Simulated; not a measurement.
# 1T-MgBr2 monolayer in a perpendicular field

Wanted: the out-of-plane response of the 1T-MgBr2 monolayer. A positive field points along +c.

Program: an electronic-structure code. Level of theory: plane-wave DFT, PBEsol-D3(BJ), built-in PAW (set soft_1); PAW set soft_1, in the first sound run; inputs show where later runs differ. Results are calculated unless marked as measured.

## (1) The starting structure

The cell holds 3 atoms: 2 Br and 1 Mg. Cell: a = 3.880 Å, b = 3.880 Å, c = 35.976 Å, α = 90.0°, β = 90.0°, γ = 120.0°. Vacuum lies along c.

Coordinates:

```cif
data_structure
_symmetry_space_group_name_H-M 'P 1'
_symmetry_Int_Tables_number 1
_cell_length_a 3.8800
_cell_length_b 3.8800
_cell_length_c 35.9762
_cell_angle_alpha 90.000
_cell_angle_beta 90.000
_cell_angle_gamma 120.000
_cell_volume 469.04
loop_
_atom_site_label
_atom_site_type_symbol
_atom_site_fract_x
_atom_site_fract_y
_atom_site_fract_z
_atom_site_occupancy
Br1 Br 0.66667 0.33333 0.46559 1
Mg2 Mg 0.00000 0.00000 0.50000 1
Br3 Br 0.33333 0.66667 0.53441 1
```

## (2) Relaxing the slab

The starting cell is a guess, so the in-plane lattice and the atoms are relaxed first, with the slab cut off from its images along the normal.

Input file input.yaml:

```yaml
crystal:
  lattice:
    - [3.88, 0.0, 0.0]
    - [-1.94, 3.3601785667, 0.0]
    - [0.0, 0.0, 35.9762123633]
  atoms:
    - { symbol: Br, position: [0.6666666667, 0.3333333333, 0.4655854216] }
    - { symbol: Mg, position: [0.0, 0.0, 0.5] }
    - { symbol: Br, position: [0.3333333333, 0.6666666667, 0.5344145784] }
  periodic: [true, true, false]
kpoints:
  mp_grid: { grid: [12, 12, 1] }
hamiltonian:
  xc: pbesol
  dispersion: d3bj
  pseudopotentials: { kind: paw, paw: { folder: soft_1 }, xc_functional: pbe }
scf:
  occupations: { method: fermi_dirac, width: 0.05 }
  convergence: { dr2_threshold: 1.0e-09 }
relax:
  f_tol: 0.004
  max_steps: 90
  cell: {}
output:
  write_potential: true
  write_density: true
  volumetric_format: npy
```

Started as:

```
dft run input.yaml --threads 4 --pin off --max-ram 6144MiB --backend cpu --events-out ev --progress --plain --runs-dir out
```

Numbers of over 12 decimals in the logs are rounded to 6 here.

What it wrote:

```text
Warning: relax.cell: scf.convergence.dr2_threshold = 1e-9 eV is looser than the 1.92732847507e-10 eV advised for a relaxation that steers and ends on the stress (1e-10 eV for each atom of the cell: 3, times the square of relax.cell.stress_2d_tol = 0.05 N/m over 12.5 Å (the atoms' height at the walk's start and 5 Å past either face), 4.008e-2 GPa, over a crystal's default 0.05). What an SCF threshold leaves in a stress goes as its square root, and in the free energy as the threshold itself, and one threshold admits the most on a small cell: [figures from the program's tests cut] Set scf.convergence.dr2_threshold to 1.92732847507e-10 eV or tighter. [rest of the remark cut]
Engine: dft, x86_64-unknown-linux-gnu
Pseudopotentials: kind: paw
Pseudopotential: Br, paw, valence charge 7, recommended cutoff 420 eV (normal), soft_1/Br.paw
Pseudopotential: Mg, paw, valence charge 10, recommended cutoff 420 eV (normal), soft_1/Mg.paw
Functional definition: PBEsol
  exchange = pbesol_x
  correlation = pbesol_c
Crystal: 3 atoms, lattice volume = 469.040 Å³
Basis set: ecut = 420 eV, 9289 PW (Γ), exchange–correlation on 54×54×486 points (8 copies of the dense FFT grid, shifted against one another)
Bands: 16, of which v1, the nominal top of the filled ones, is band 12 counted from 1 (11 counted from 0)
Symmetry: 12 space group operations
Space group: P-3m1 (ITA 164), of the structure as read, at distance tolerance 7.8e-5 Å
k-points: 19 of 144
Non-local potential: Br, projectors of the file, l = 0: 2, l = 1: 2, l = 2: 2
Non-local potential: Mg, projectors of the file, l = 0: 3, l = 1: 2, l = 2: 1
PAW form: soft (Blöchl's): semilocal exchange-correlation on the pseudo side does not see the compensation charge
PAW frozen core: Br, regenerated for the run's functional, and the local potential with it (the file was generated under x = pbe(κ = 0.804, μ = 0.219515), c = pbe(β = 0.066725))
PAW frozen core: Mg, regenerated for the run's functional, and the local potential with it (the file was generated under x = pbe(κ = 0.804, μ = 0.219515), c = pbe(β = 0.066725))
PAW one-centre angular grid: Br, 110 points (default); XC on 64 Gauss nodes
PAW one-centre angular grid: Mg, 110 points (default); XC on 64 Gauss nodes
Initial density: superposition of atomic densities (neutral atoms: chi_scale 0, normalization atom)
Initial wavefunctions: pseudopotential atomic-orbital guess
Functional: x = pbesol(κ = 0.804, μ = 0.123457), c = pbesol(β = 0.046)
iter 1 solved again at ethr=3.01e-3 eV; its pass at ethr=3.10e-3 eV (dr2=7.21e-1 eV) is discarded
SCF iter   1: F=—  HF=-7389.835056 eV  |F-HF|=—  |Δ(HF+E_count)|=         —  Δρ=9.83e-3  dr2=7.09e-1  ethr=3.01e-3  ⟨swp⟩=1.0  Hψ=3652  notcnv=0
preconditioner: auto → Resta (q_TF=auto, 1.662 Å⁻¹)  ε∞=1.3  [insulator: Δε(μ)=5.328 eV  Ē_g=12.395 eV  σ=0.050 eV  W_gap=1.00  n_scr=18 (ndim 8)  ℏωp=6.9 eV  f_vac=0.812  D(μ)=0.00/eV (n_scr^D=0)  ε∞_Penn≈1.3  vacuum switching on, ρ_ref=1.1e-2 e/Å³]
SCF iter   2: F=—  HF=-7389.604888 eV  |F-HF|=—  |Δ(HF+E_count)|=   2.30e-1  Δρ=3.77e-3  dr2=5.91e-2  ethr=2.95e-3  ⟨swp⟩=3.5  Hψ=594  notcnv=0
SCF iter   3: F=—  HF=-7389.598507 eV  |F-HF|=—  |Δ(HF+E_count)|=   6.38e-3  Δρ=1.27e-3  dr2=5.59e-3  ethr=2.46e-4  ⟨swp⟩=3.0  Hψ=566  notcnv=0
SCF iter   4: F=—  HF=-7389.599432 eV  |F-HF|=—  |Δ(HF+E_count)|=   9.26e-4  Δρ=1.48e-4  dr2=1.08e-4  ethr=2.33e-5  ⟨swp⟩=2.3  Hψ=577  notcnv=0
SCF iter   5: F=—  HF=-7389.599407 eV  |F-HF|=—  |Δ(HF+E_count)|=   2.55e-5  Δρ=4.53e-5  dr2=1.13e-5  ethr=4.51e-7  ⟨swp⟩=3.3  Hψ=597  notcnv=0
SCF iter   6: F=—  HF=-7389.599407 eV  |F-HF|=—  |Δ(HF+E_count)|=   1.47e-7  Δρ=1.48e-5  dr2=1.75e-6  ethr=4.72e-8  ⟨swp⟩=3.1  Hψ=574  notcnv=0
SCF iter   7: F=—  HF=-7389.599484 eV  |F-HF|=—  |Δ(HF+E_count)|=   7.70e-5  Δρ=5.19e-6  dr2=1.92e-7  ethr=7.29e-9  ⟨swp⟩=2.7  Hψ=509  notcnv=0
SCF iter   8: F=—  HF=-7389.599484 eV  |F-HF|=—  |Δ(HF+E_count)|=   1.04e-8  Δρ=8.08e-7  dr2=7.14e-9  ethr=7.99e-10  ⟨swp⟩=2.9  Hψ=617  notcnv=0
SCF iter   9: F=-7389.599484 eV  HF=-7389.599484 eV  |F-HF|=1.01e-10  |Δ(HF+E_count)|=  7.47e-10  Δρ=1.37e-7  dr2=1.42e-10  ethr=4.17e-12  ⟨swp⟩=11.9  Hψ=2285  notcnv=0
SCF 1 converged in 9 iterations: F = -7389.599484 eV  dr2 = 1.42e-10
  greatest PAW one-centre occupation: 1.000 electrons in one spin orbital (limit 2), on the Mg atom at site 1 (counted from 0), in its partial waves of l = 0
relax step   1: F+E_penalty+E_count = -7389.59948382 eV  Δ(F+E_penalty+E_count) = +0.000e0 eV  max|allowed force component| = 1.615e0 eV/Å  Δτ_max = 0.0000 Å  P = +2.417 N/m  Ω = 469.040 Å³  fix = [c, alpha, beta]  reactions: c +0.000 N/m  (9 SCF iters, accepted)
Crystal: 3 atoms, lattice volume = 468.305 Å³
Basis set: ecut = 420 eV, 9265 PW (Γ), exchange–correlation on 54×54×486 points (8 copies of the dense FFT grid, shifted against one another)
Initial density: handed on by an earlier stage of this run
Initial wavefunctions: those handed on with the density
iter 1 solved again at ethr=2.68e-4 eV; its pass at ethr=3.10e-3 eV (dr2=6.43e-2 eV) is discarded
SCF iter   1: F=—  HF=-7389.967116 eV  |F-HF|=—  |Δ(HF+E_count)|=         —  Δρ=2.44e-3  dr2=5.51e-2  ethr=2.68e-4  ⟨swp⟩=2.3  Hψ=2761  notcnv=0
preconditioner: auto → Resta (q_TF=auto, 1.663 Å⁻¹)  ε∞=1.3  [insulator: Δε(μ)=4.935 eV  Ē_g=11.653 eV  σ=0.050 eV  W_gap=1.00  n_scr=18 (ndim 8)  ℏωp=6.9 eV  f_vac=0.806  D(μ)=0.00/eV (n_scr^D=0)  ε∞_Penn≈1.3  vacuum switching on, ρ_ref=9.8e-3 e/Å³]
SCF iter   2: F=—  HF=-7389.952554 eV  |F-HF|=—  |Δ(HF+E_count)|=   1.46e-2  Δρ=1.05e-3  dr2=5.27e-3  ethr=2.30e-4  ⟨swp⟩=3.1  Hψ=529  notcnv=0
SCF iter   3: F=—  HF=-7389.951563 eV  |F-HF|=—  |Δ(HF+E_count)|=   9.91e-4  Δρ=4.95e-4  dr2=9.66e-4  ethr=2.20e-5  ⟨swp⟩=2.3  Hψ=471  notcnv=0
SCF iter   4: F=—  HF=-7389.951445 eV  |F-HF|=—  |Δ(HF+E_count)|=   1.18e-4  Δρ=5.26e-5  dr2=1.18e-5  ethr=4.03e-6  ⟨swp⟩=2.3  Hψ=460  notcnv=0
SCF iter   5: F=—  HF=-7389.951442 eV  |F-HF|=—  |Δ(HF+E_count)|=   3.39e-6  Δρ=1.05e-5  dr2=5.15e-7  ethr=4.92e-8  ⟨swp⟩=3.5  Hψ=645  notcnv=0
SCF iter   6: F=—  HF=-7389.951520 eV  |F-HF|=—  |Δ(HF+E_count)|=   7.86e-5  Δρ=2.70e-6  dr2=2.02e-8  ethr=2.15e-9  ⟨swp⟩=2.8  Hψ=621  notcnv=0
SCF iter   7: F=—  HF=-7389.951520 eV  |F-HF|=—  |Δ(HF+E_count)|=   2.56e-8  Δρ=5.78e-7  dr2=1.21e-9  ethr=8.42e-11  ⟨swp⟩=2.8  Hψ=567  notcnv=0
SCF iter   8: F=-7389.951520 eV  HF=-7389.951520 eV  |F-HF|=3.82e-11  |Δ(HF+E_count)|=   1.79e-9  Δρ=8.14e-8  dr2=3.96e-11  ethr=4.17e-12  ⟨swp⟩=10.6  Hψ=2028  notcnv=0
SCF 2 converged in 8 iterations: F = -7389.951520 eV  dr2 = 3.96e-11
[...]
SCF iter   1: F=—  HF=-7389.979502 eV  |F-HF|=—  |Δ(HF+E_count)|=         —  Δρ=7.14e-4  dr2=3.93e-3  ethr=1.59e-5  ⟨swp⟩=2.9  Hψ=2896  notcnv=0
preconditioner: auto → Resta (q_TF=auto, 1.669 Å⁻¹)  ε∞=1.4  [insulator: Δε(μ)=4.846 eV  Ē_g=11.622 eV  σ=0.050 eV  W_gap=1.00  n_scr=18 (ndim 8)  ℏωp=6.9 eV  f_vac=0.804  D(μ)=0.00/eV (n_scr^D=0)  ε∞_Penn≈1.4  vacuum switching on, ρ_ref=9.8e-3 e/Å³]
SCF iter   2: F=—  HF=-7389.978489 eV  |F-HF|=—  |Δ(HF+E_count)|=   1.01e-3  Δρ=3.17e-4  dr2=5.61e-4  ethr=1.59e-5  ⟨swp⟩=2.0  Hψ=411  notcnv=0
SCF iter   3: F=—  HF=-7389.978368 eV  |F-HF|=—  |Δ(HF+E_count)|=   1.21e-4  Δρ=1.32e-4  dr2=1.01e-4  ethr=2.34e-6  ⟨swp⟩=2.7  Hψ=504  notcnv=0
SCF iter   4: F=—  HF=-7389.978352 eV  |F-HF|=—  |Δ(HF+E_count)|=   1.58e-5  Δρ=2.19e-5  dr2=1.75e-6  ethr=4.23e-7  ⟨swp⟩=2.5  Hψ=478  notcnv=0
SCF iter   5: F=—  HF=-7389.978429 eV  |F-HF|=—  |Δ(HF+E_count)|=   7.70e-5  Δρ=5.03e-6  dr2=1.53e-7  ethr=7.30e-9  ⟨swp⟩=2.8  Hψ=582  notcnv=0
SCF iter   6: F=—  HF=-7389.978429 eV  |F-HF|=—  |Δ(HF+E_count)|=   2.82e-8  Δρ=9.83e-7  dr2=2.95e-9  ethr=6.39e-10  ⟨swp⟩=2.8  Hψ=516  notcnv=0
SCF iter   7: F=-7389.978429 eV  HF=-7389.978429 eV  |F-HF|=7.55e-11  |Δ(HF+E_count)|=   4.66e-9  Δρ=2.08e-7  dr2=9.78e-11  ethr=4.17e-12  ⟨swp⟩=11.3  Hψ=2217  notcnv=0
SCF 3 converged in 7 iterations: F = -7389.978429 eV  dr2 = 9.78e-11
relax step   3: F+E_penalty+E_count = -7389.97842923 eV  Δ(F+E_penalty+E_count) = -2.691e-2 eV  max|allowed force component| = 1.147e-2 eV/Å  Δτ_max = 0.0564 Å  P = -0.694 N/m  Ω = 458.345 Å³  energy of the carried Pulay correction = +1.372e-4 eV  fix = [c, alpha, beta]  reactions: c -0.000 N/m  (7 SCF iters, accepted)
[...]
relax step   4: F+E_penalty+E_count = -7389.98644615 eV  Δ(F+E_penalty+E_count) = -8.017e-3 eV  max|allowed force component| = 6.298e-2 eV/Å  Δτ_max = 0.0284 Å  P = -0.344 N/m  Ω = 448.081 Å³  energy of the carried Pulay correction = +2.718e-4 eV  fix = [c, alpha, beta]  reactions: c -0.000 N/m  (7 SCF iters, accepted)
[...]
relax step   5: F+E_penalty+E_count = -7389.98800008 eV  Δ(F+E_penalty+E_count) = -1.554e-3 eV  max|allowed force component| = 1.951e-2 eV/Å  Δτ_max = 0.0073 Å  P = +0.012 N/m  Ω = 444.033 Å³  energy of the carried Pulay correction = +3.258e-4 eV  fix = [c, alpha, beta]  reactions: c +0.000 N/m  (6 SCF iters, accepted)
[...]
relax step   6: F+E_penalty+E_count = -7389.98807594 eV  Δ(F+E_penalty+E_count) = -7.586e-5 eV  max|allowed force component| = 2.769e-4 eV/Å  Δτ_max = 0.0037 Å  P = -0.003 N/m  Ω = 443.646 Å³  energy of the carried Pulay correction = +3.310e-4 eV  fix = [c, alpha, beta]  reactions: c -0.000 N/m  (6 SCF iters, accepted)
Initial wavefunctions: pseudopotential atomic-orbital guess (no wavefunctions were taken with the density)
iter 1 solved again at ethr=6.57e-6 eV; its pass at ethr=3.10e-3 eV (dr2=1.58e-3 eV) is discarded
SCF iter   1: F=—  HF=-7389.987703 eV  |F-HF|=—  |Δ(HF+E_count)|=         —  Δρ=1.51e-5  dr2=1.35e-7  ethr=6.57e-6  ⟨swp⟩=3.9  Hψ=4212  notcnv=0
eigensolver tolerance schedule: the retry pair's looser diagonalisation over-reported the residual by 11686.48 of it (diagonalisation noise at an unbounded share of the residual, at the tolerance the schedule requests for it); recorded, not acted on — ethr = c·dr2/N_el stays at c = 1.0e-1
preconditioner: auto → Resta (q_TF=auto, 1.678 Å⁻¹)  ε∞=1.4  [insulator: Δε(μ)=4.866 eV  Ē_g=11.678 eV  σ=0.050 eV  W_gap=1.00  n_scr=18 (ndim 8)  ℏωp=7.1 eV  f_vac=0.803  D(μ)=0.00/eV (n_scr^D=0)  ε∞_Penn≈1.4  vacuum switching on, ρ_ref=9.9e-3 e/Å³]
SCF iter   2: F=—  HF=-7389.987770 eV  |F-HF|=—  |Δ(HF+E_count)|=   6.76e-5  Δρ=8.31e-6  dr2=4.41e-8  ethr=5.62e-10  ⟨swp⟩=5.1  Hψ=1022  notcnv=0
SCF iter   3: F=—  HF=-7389.987770 eV  |F-HF|=—  |Δ(HF+E_count)|=   1.32e-7  Δρ=3.03e-6  dr2=5.77e-9  ethr=1.84e-10  ⟨swp⟩=2.6  Hψ=503  notcnv=0
SCF iter   4: F=-7389.987770 eV  HF=-7389.987770 eV  |F-HF|=5.09e-11  |Δ(HF+E_count)|=   2.50e-8  Δρ=3.47e-7  dr2=8.94e-10  ethr=4.17e-12  ⟨swp⟩=14.1  Hψ=2855  notcnv=0
SCF 7 converged in 4 iterations: F = -7389.987770 eV  dr2 = 8.94e-10
relax step   7: F+E_penalty+E_count = -7389.98777038 eV  Δ(F+E_penalty+E_count) = +3.056e-4 eV  max|allowed force component| = 3.587e-4 eV/Å  Δτ_max = 0.0000 Å  P = -0.003 N/m  Ω = 443.646 Å³  fix = [c, alpha, beta]  reactions: c -0.000 N/m  stress off target by 3.03e-3 N/m on what of the cell is left free  SCF on the basis re-selected at this cell (its energy is not comparable with the rows above)  (4 SCF iters)
basis re-selected at this cell: Δ(F+E_penalty+E_count) = +3.056e-4 eV, ΔP = -0.000 N/m vs the last step (what re-selecting the basis moved, of the pressure what is left beyond the Pulay correction that the steps carried, after the strain that the cell walked since its last selection, with what the two solves' SCF thresholds leave and, on support functions, any second-order correction that the steps lacked; it is no m [...]
WARN: The output density's exchange-correlation potential varies sharply where the density is thin. Do not read a vacuum level from v_tot or v_xc, or from such a field of the output density. On a cell that repeats whose density bears no net charge and no dipole along the vacuum's axis use v_es (v_loc + v_h of the components); under efield.dipole_correction with no amplitude use v_es + v_field, which holds any externa [...]
SCF converged after 4 iterations
Free energy (F): -7389.987770 eV
Harris-Foulkes:  -7389.987770 eV  (|F-HF|=5.09e-11)
Internal energy: -7389.987770 eV  (E = F + TS)
E sigma→0 (E₀):  -7389.987770 eV
Fermi energy:    -4.793292 eV
--- Per-component energies (eV) ---
  E_band       = -637.178528
  E_kinetic    = 335.616419
  E_local      = -33972.446342  (includes V_loc(G=0)·N_el)
  E_nonlocal   = 299.577748
  E_hartree    = 16503.964557
  E_xc         = -417.271118
  E_vxc        = -253.638101  (∫ρ·V_xc dr)
  E_paw        = -4828.330761  (= ΣΔE_a)
  E_vpaw       = -54.214780  (= ΣTr[D̂ρ^β])
  E_aug_tail   = -0.000163  (compensation charges beyond the density's cutoff)
  E_ewald      = 14689.116936
  E_disp       = -0.458450  (pairwise vdW)
  E_core_change = 0.243404  (= ΣΔE_core)
  E_smearing   = -0.000000  (= −TS)
  E_closure    = -0.000000  (closes the sum)
  Σ components = -7389.987770   (vs F -7389.987770, Δ=0.00e0)
--- Forces (eV/Å), atoms counted from 1 ---
  atom   1  Br     0.00000000     0.00000000    -0.00035870
  atom   2  Mg     0.00000000    -0.00000000     0.00000000
  atom   3  Br     0.00000000    -0.00000000     0.00035870
  max |Σ_I F_I| component: 1.31e-30 eV/Å
--- 2D stress c σ (N/m, compression-positive) ---
       -0.003033      -0.000000      -0.000000
        0.000000      -0.003033      -0.000000
       -0.000000      -0.000000      -0.000000
  P = ½ c Tr σ = -0.0030 N/m
--- Band table (eV; the first three rows and the last of 19) ---
  k-point 0: bands = [... 8 lower, -7.6013, -7.6013, -7.2741, -7.2741, -2.4081, -1.3001 (-1.3001°), -0.2594, -0.1138]
  k-point 1: bands = [... 8 lower, -7.7236, -7.6744, -7.5181, -7.2997, -2.1192, -0.9939 (-0.9939°), -0.1803, -0.0302]
  k-point 2: bands = [... 8 lower, -8.0760, -7.8518, -7.7552, -7.3819, -1.5087 (-1.5087°), -0.4708 (-0.4708°), 0.0175, 0.2072]
  k-point 18: bands = [... 8 lower, -9.7998, -9.1836, -8.0404, -8.0404, -0.8792, 0.7086, 0.7086, 2.3583]
  ° read free of the cell's end (the report's vacuum.weakly_bound_levels)
--- Relaxed structure (6 steps of the walk, 6 accepted, 1 SCFs on fresh bases) ---
  F+E_penalty+E_count = -7389.98777038 eV   max|allowed force component| = 3.587e-4 eV/Å   (the final SCF, on the basis selected at the relaxed cell)
  cell:  # Å, volume = 443.6461 Å³
    - [3.773508, 0, 0]
    - [-1.886754, 3.267954, 0]
    - [0, 0, 35.9762123633]
  atoms:
    - { symbol: Br, position: [0.666667, 0.333333, 0.457910] }
    - { symbol: Mg, position: [0, 0, 0.5] }
    - { symbol: Br, position: [0.333333, 0.666667, 0.542090] }
```

Elapsed: 15 s, on 4 threads of Intel Xeon Platinum 8488C (Sapphire Rapids), shared host; peak memory 0.75 GiB; 53 s of CPU time.

The steps of the relaxation:

```
step  energy less that of the first step (eV)  largest force component (eV/Å)  volume (Å³)
   1                                   0.0000                          1.6145       469.04
   2                                  -0.3520                          0.2546       468.31
   3                                  -0.3789                          0.0115       458.35
   4                                  -0.3870                          0.0630       448.08
   5                                  -0.3885                          0.0195       444.03
   6                                  -0.3886                          0.0003       443.65
  7*                                  -0.3883                          0.0004       443.65
```

Relaxation steps marked * repeat the geometry before them on a plane-wave basis chosen anew for their cell, so energy and pressure can jump there.

The run keeps the 12 symmetry operations that it works with, so distortions that break them were not tested.

```
cell as run  before  after  change
      a (Å)   3.880  3.774  -2.7 %
      b (Å)   3.880  3.774  -2.7 %
```

The atoms that moved most (Å, along periodic axes as changes of fractional coordinates times the final cell, across vacuum about the mean position):

```
atom     dx     dy      dz  length
 Br1  0.000  0.000  -0.276   0.276
 Br3  0.000  0.000   0.276   0.276
```

Final coordinates:

```xyz
3
Lattice="3.7735 0.0000 0.0000 -1.8868 3.2680 0.0000 0.0000 0.0000 35.9762" Properties=species:S:1:pos:R:3
Br    1.8868    1.0893   16.4739
Mg    0.0000    0.0000   17.9881
Br    0.0000    2.1786   19.5023
```

Numbers from this step:

```
gap on the k-mesh : 4.866 eV
```

The lattice constant a goes from 3.880 to 3.774 Å.

(Part 1 of 4 ends here.)

[Logs are printed without paths, hosts, clocks, repeated set-up lines and the standing remarks that a program may print on its own settings, such as how far it seeks lower states.]

[Hosts, paths, dates, database ids (printed as entryN), source tags and the programs' standing remarks are cut or masked in the printed files.]

[Maps of the electrostatic potential energy from the program leave out the sawtooth potential of an applied field or a dipole correction, so their vacuum need not be flat; planar profiles and work functions include it.]
